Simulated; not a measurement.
**Stretching the linear Cr chain, moments started antiparallel**

Does stretching change the magnetism or the channel count of the linear Cr chain, moments started antiparallel?

Main program and level: unnamed code; DFT PBE, plane waves, PAW; relaxation of a chain's period, in the first sound run; inputs show where later runs differ.

Report form: the programs' logs are mostly left out.

## 1. The starting structure

The cell holds 2 atoms: 2 Cr. Cell: a = 7.500 Å, b = 7.500 Å, c = 5.282 Å, α = 90.0°, β = 90.0°, γ = 90.0°. Vacuum lies along a and b. The structure's axis is c.

## 2. Relaxing the period

Band widths follow the bond lengths, so the chain is relaxed first. The atoms and the third cell vector are free; the box across stays fixed as vacuum. Moments are seeded so that a magnetic state can form if it lies lower. A Fermi-Dirac smearing is set since the result may be a metal. The pressure printed is a third of the stress's trace over the whole box, vacuum included; only the stress along the axis is relaxed.

File input.yaml:

```yaml
crystal:
  lattice:
    - [7.5, 0.0, 0.0]
    - [0.0, 7.5, 0.0]
    - [0.0, 0.0, 5.282]
  atoms:
    - { symbol: Cr, position: [0.5, 0.5, 0.0], spin: 5.0 }
    - { symbol: Cr, position: [0.5, 0.5, 0.5], spin: -5.0 }
magnetization:
  spin_polarized: true
kpoints:
  mp_grid: { grid: [1, 1, 16] }
scf:
  occupations: { method: fermi_dirac, width: 0.05 }
hamiltonian:
  xc: pbe
relax:
  cell: { fix: [a, b, alpha, beta, gamma] }
  max_steps: 60
```

The run is started by

```bash
dft run input.yaml --threads 4 --pin off --max-ram 8192MiB --backend cpu --events-out ev --progress --plain --runs-dir out
```

The job ended after 7.7 s (4 threads of Arm Neoverse V2, shared host; peak memory 0.59 GiB).

The steps of the relaxation:

```
step  energy less that of the first step (eV)  largest force component (eV/Å)  pressure (GPa)  volume (Å³)
   1                                   0.0000                          0.0000           -0.51       297.11
   2                                  -0.0409                          0.0000           -0.45       290.68
   3                                  -0.1010                          0.0000           -0.26       276.19
   4                                  -0.1071                          0.0000           -0.09       267.20
   5                                  -0.1084                          0.0000           -0.14       269.51
  6*                                  -0.1074                          0.0000           -0.14       269.51
```

Relaxation steps marked * repeat the geometry before them on a plane-wave basis chosen anew for their cell, so energy and pressure can jump there.

The run keeps the 16 symmetry operations that it works with, so distortions that break them were not tested.

```
cell as run  before  after  change
      c (Å)   5.282  4.791  -9.3 %
```

Final coordinates:

```
Cr
1.0
     7.50000    0.00000    0.00000
     0.00000    7.50000    0.00000
     0.00000    0.00000    4.79125
Cr
2
Direct
  0.50000 0.50000 0.00000
  0.50000 0.50000 0.50000
```

Numbers from this step:

```yaml
energy_at_zero_smearing: -6749.3253 eV
absolute_moment: 8.930 μB
cell_length_along_the_wire: 4.791 Å
```

Site moment by atom:

```
atom  site moment (μB)
 Cr1              3.60
 Cr2             -3.60
```

The cell's length comes to 4.791 Å with an absolute moment of 8.93 μB a cell.

## 3. At a set period, period over the relaxed period 0.88, k-mesh 1×1×19

This step: DFT PBE, plane waves, PAW; channels and complex bands of a perfect chain.

The period is set to 0.88 times the relaxed one: shorter bonds widen the bands.

The cell differs from the one that the last finished run ended in (c 4.791 → 4.216 Å).

input.yaml, the sections that differ from step 2:

```yaml
crystal:
  lattice:
    - [7.5, 0.0, 0.0]
    - [0.0, 7.5, 0.0]
    - [0.0, 0.0, 4.216304336]
  atoms:
    - { symbol: Cr, position: [0.5, 0.5, 0.0], spin: 3.6 }
    - { symbol: Cr, position: [0.5, 0.5, 0.5], spin: -3.6 }
kpoints:
  mp_grid: { grid: [1, 1, 19] }
output:
  transmission:
    e_range: [-2, 2]
    de: 0.035
    kmesh: [1, 1]
    reduced_basis: true
    leads: [[0, 0]]
  stress: true
# magnetization, scf, hamiltonian: as in step 2
# relax: removed
```

Run time: 88 s. Hardware: 4 threads; peak memory 0.7 GiB; 5.2 min of CPU time.

This step gave:

- absolute moment: 7.625 μB
- channels at the energy nearest the Fermi level, spin up: 0
- channels at the energy nearest the Fermi level, spin down: 0
- conductance of the lead as this run defines it: 5.21e-8 G₀
- slowest decay in the lead at the energy nearest the Fermi level: 0.0631 Å⁻¹

The open channels of the lead by energy, zero at the Fermi level:

```
energy (eV)  spin up  spin down
     -2.000        3          3
     -1.895        3          3
     -1.790        4          4
     -1.685        4          4
     -1.615        4          4
     -1.510        4          4
     -1.405        4          4
     -1.300        2          2
     -1.195        2          2
     -1.090        2          2
     -0.985        1          1
     -0.915        3          3
     -0.810        3          3
     -0.705        1          1
     -0.600        1          1
     -0.495        1          1
     -0.390        0          0
     -0.285        0          0
     -0.215        0          0
     -0.110        0          0
     -0.005        0          0
      0.100        0          0
      0.205        0          0
      0.310        0          0
      0.415        0          0
      0.485        1          1
      0.590        1          1
      0.695        3          3
      0.800        3          3
      0.905        3          3
      1.010        3          3
      1.115        3          3
      1.185        3          3
      1.290        3          3
      1.395        3          3
      1.500        3          3
      1.605        1          1
      1.710        1          1
      1.815        2          2
      1.885        2          2
```

Site moment by atom:

```
atom  site moment (μB)
 Cr1              2.90
 Cr2             -2.90
```

At the computed energy nearest the Fermi level there are 0 spin-up and 0 spin-down channels, and the thermal average gives 5.2e-8 G₀.

## 4. At a set period, period over the relaxed period 0.92, k-mesh 1×1×19

The period is set to 0.92 times the relaxed one: shorter bonds widen the bands.

The cell differs from the one that the last finished run ended in (c 4.216 → 4.408 Å).

input.yaml, as its differences from that of step 3:

```diff
@@ -4,3 +4,3 @@
     - [0.0, 7.5, 0.0]
-    - [0.0, 0.0, 4.216304336]
+    - [0.0, 0.0, 4.4079545331]
   atoms:
```

Wall time 85 s (4 threads); peak memory 0.69 GiB.

At the computed energy nearest the Fermi level there are 0 spin-up and 0 spin-down channels, and the thermal average gives 2.8e-8 G₀.

Between step 3 and this run (period over the relaxed period 0.92) the value for the conductance of the lead as this run defines it moves from 5.2e-8 G₀ to 2.8e-8 G₀ (-45 %).

## 5. At a set period, period over the relaxed period 0.96, k-mesh 1×1×18

The period is set to 0.96 times the relaxed one: shorter bonds widen the bands.

The cell differs from the one that the last finished run ended in (c 4.408 → 4.600 Å).

input.yaml, as its differences from that of step 4:

```diff
@@ -4,3 +4,3 @@
     - [0.0, 7.5, 0.0]
-    - [0.0, 0.0, 4.4079545331]
+    - [0.0, 0.0, 4.5996047302]
   atoms:
@@ -11,3 +11,3 @@
 kpoints:
-  mp_grid: { grid: [1, 1, 19] }
+  mp_grid: { grid: [1, 1, 18] }
 scf:
```

It took 75 s on 4 threads; peak memory 0.68 GiB; 4.4 min of CPU time.

At the computed energy nearest the Fermi level there are 0 spin-up and 0 spin-down channels, and the thermal average gives 1.9e-6 G₀.

Between step 3 and this run (period over the relaxed period 0.96 and k-mesh 1×1×18) the value for the conductance of the lead as this run defines it moves from 5.2e-8 G₀ to 1.9e-6 G₀.

## 6. The chain at a fixed length, period over the relaxed period 1, k-mesh 1×1×17

The period is set to 1.0 times the relaxed one, as the point of reference.

input.yaml, as its differences from that of step 5:

```diff
@@ -4,3 +4,3 @@
     - [0.0, 7.5, 0.0]
-    - [0.0, 0.0, 4.5996047302]
+    - [0.0, 0.0, 4.7912549273]
   atoms:
@@ -11,3 +11,3 @@
 kpoints:
-  mp_grid: { grid: [1, 1, 18] }
+  mp_grid: { grid: [1, 1, 17] }
 scf:
```

Run time: 70 s. Hardware: 4 threads; peak memory 0.7 GiB; 4.1 min of CPU time.

Table of open channels of the lead by energy, zero at the Fermi level:

```
energy (eV)  spin up  spin down
      -2.00        1          1
      -1.90        1          1
      -1.79        1          1
      -1.69        1          1
      -1.58        1          1
      -1.48        1          1
      -1.37        1          1
      -1.23        1          1
      -1.12        1          1
      -1.02        1          1
      -0.92        3          3
      -0.81        3          3
      -0.70        3          3
      -0.60        1          1
      -0.49        0          0
      -0.39        2          2
      -0.28        0          0
      -0.18        0          0
      -0.07        0          0
      -0.01        0          0
       0.07        0          0
       0.17        0          0
       0.28        1          1
       0.38        1          1
       0.48        1          1
       0.59        1          1
       0.69        1          1
       0.80        1          1
       0.91        1          1
       1.01        1          1
       1.11        1          1
       1.22        1          1
       1.36        1          1
       1.47        1          1
       1.57        1          1
       1.68        3          3
       1.78        3          3
       1.89        3          3
       1.99        3          3
```

At the computed energy nearest the Fermi level there are 0 spin-up and 0 spin-down channels, and the thermal average gives 4.8e-5 G₀.

Between step 3 and this run (period over the relaxed period 1 and k-mesh 1×1×17) the value for the conductance of the lead as this run defines it moves from 5.2e-8 G₀ to 4.8e-5 G₀.

## 7. At a set period, period over the relaxed period 1.04, k-mesh 1×1×17

The period is set to 1.04 times the relaxed one: longer bonds narrow the bands.

The cell differs from the one that the last finished run ended in (c 4.791 → 4.983 Å).

input.yaml, as its differences from that of step 6:

```diff
@@ -4,3 +4,3 @@
     - [0.0, 7.5, 0.0]
-    - [0.0, 0.0, 4.7912549273]
+    - [0.0, 0.0, 4.9829051244]
   atoms:
```

Wall time 80 s (4 threads); peak memory 0.7 GiB; 4.7 min of CPU time.

At the computed energy nearest the Fermi level there are 0 spin-up and 0 spin-down channels, and the thermal average gives 5.1e-4 G₀. The change of length costs 0.019 eV a cell and leaves an absolute moment of 9.24 μB a cell.

Between step 6 and this run (period over the relaxed period 1.04) the value for the conductance of the lead as this run defines it moves from 4.8e-5 G₀ to 5.1e-4 G₀.

## 8. At a set period, period over the relaxed period 1.08, k-mesh 1×1×16

The period is set to 1.08 times the relaxed one: longer bonds narrow the bands.

The cell differs from the one that the last finished run ended in (c 4.983 → 5.175 Å).

input.yaml, as its differences from that of step 7:

```diff
@@ -4,3 +4,3 @@
     - [0.0, 7.5, 0.0]
-    - [0.0, 0.0, 4.9829051244]
+    - [0.0, 0.0, 5.1745553215]
   atoms:
@@ -11,3 +11,3 @@
 kpoints:
-  mp_grid: { grid: [1, 1, 17] }
+  mp_grid: { grid: [1, 1, 16] }
 scf:
```

Elapsed: 86 s, on 4 threads; peak memory 0.72 GiB.

At the computed energy nearest the Fermi level there are 0 spin-up and 0 spin-down channels, and the thermal average gives 0.00262 G₀. The change of length costs 0.071 eV a cell and leaves an absolute moment of 9.49 μB a cell.

Between step 3 and this run (period over the relaxed period 1.08 and k-mesh 1×1×16) the value for the conductance of the lead as this run defines it moves from 5.2e-8 G₀ to 0.00262 G₀.

## 9. At a set period, period over the relaxed period 1.13, k-mesh 1×1×15

The period is set to 1.13 times the relaxed one: longer bonds narrow the bands.

The cell differs from the one that the last finished run ended in (c 5.175 → 5.414 Å).

input.yaml, as its differences from that of step 8:

```diff
@@ -4,3 +4,3 @@
     - [0.0, 7.5, 0.0]
-    - [0.0, 0.0, 5.1745553215]
+    - [0.0, 0.0, 5.4141180679]
   atoms:
@@ -11,3 +11,3 @@
 kpoints:
-  mp_grid: { grid: [1, 1, 16] }
+  mp_grid: { grid: [1, 1, 15] }
 scf:
```

Run time: 77 s. Hardware: 4 threads; peak memory 0.73 GiB.

At the computed energy nearest the Fermi level there are 0 spin-up and 0 spin-down channels, and the thermal average gives 0.00890 G₀. The change of length costs 0.167 eV a cell and leaves an absolute moment of 9.76 μB a cell.

Between step 3 and this run (period over the relaxed period 1.13 and k-mesh 1×1×15) the value for the conductance of the lead as this run defines it moves from 5.2e-8 G₀ to 0.00890 G₀.

## 10. At a set period, period over the relaxed period 1.2, k-mesh 1×1×14

The period is set to 1.2 times the relaxed one: longer bonds narrow the bands.

The cell differs from the one that the last finished run ended in (c 5.414 → 5.750 Å).

input.yaml, as its differences from that of step 9:

```diff
@@ -4,3 +4,3 @@
     - [0.0, 7.5, 0.0]
-    - [0.0, 0.0, 5.4141180679]
+    - [0.0, 0.0, 5.7495059128]
   atoms:
@@ -11,3 +11,3 @@
 kpoints:
-  mp_grid: { grid: [1, 1, 15] }
+  mp_grid: { grid: [1, 1, 14] }
 scf:
```

Wall time 78 s (4 threads); peak memory 0.71 GiB; 4.7 min of CPU time.

At the computed energy nearest the Fermi level there are 0 spin-up and 0 spin-down channels, and the thermal average gives 0.0160 G₀. The change of length costs 0.335 eV a cell and leaves an absolute moment of 10.05 μB a cell.

For the conductance of the lead as this run defines it, step 3 gave 5.2e-8 G₀; this run, with period over the relaxed period 1.2 and k-mesh 1×1×14, gives 0.0160 G₀.

## 11. At a set period, period over the relaxed period 1.3, k-mesh 1×1×13

The period is set to 1.3 times the relaxed one: longer bonds narrow the bands.

The cell differs from the one that the last finished run ended in (c 5.750 → 6.229 Å).

input.yaml, as its differences from that of step 10:

```diff
@@ -4,3 +4,3 @@
     - [0.0, 7.5, 0.0]
-    - [0.0, 0.0, 5.7495059128]
+    - [0.0, 0.0, 6.2286314055]
   atoms:
@@ -11,3 +11,3 @@
 kpoints:
-  mp_grid: { grid: [1, 1, 14] }
+  mp_grid: { grid: [1, 1, 13] }
 scf:
```

Run time: 71 s. Hardware: 4 threads; peak memory 0.75 GiB.

(Continued in part 2 of 2.)

[Logs are printed without paths, hosts, clocks, repeated set-up lines and the standing remarks that a program may print on its own settings, such as how far it seeks lower states.]

[Hosts, paths, dates, database ids (printed as entryN), source tags and the programs' standing remarks are cut or masked in the printed files.]
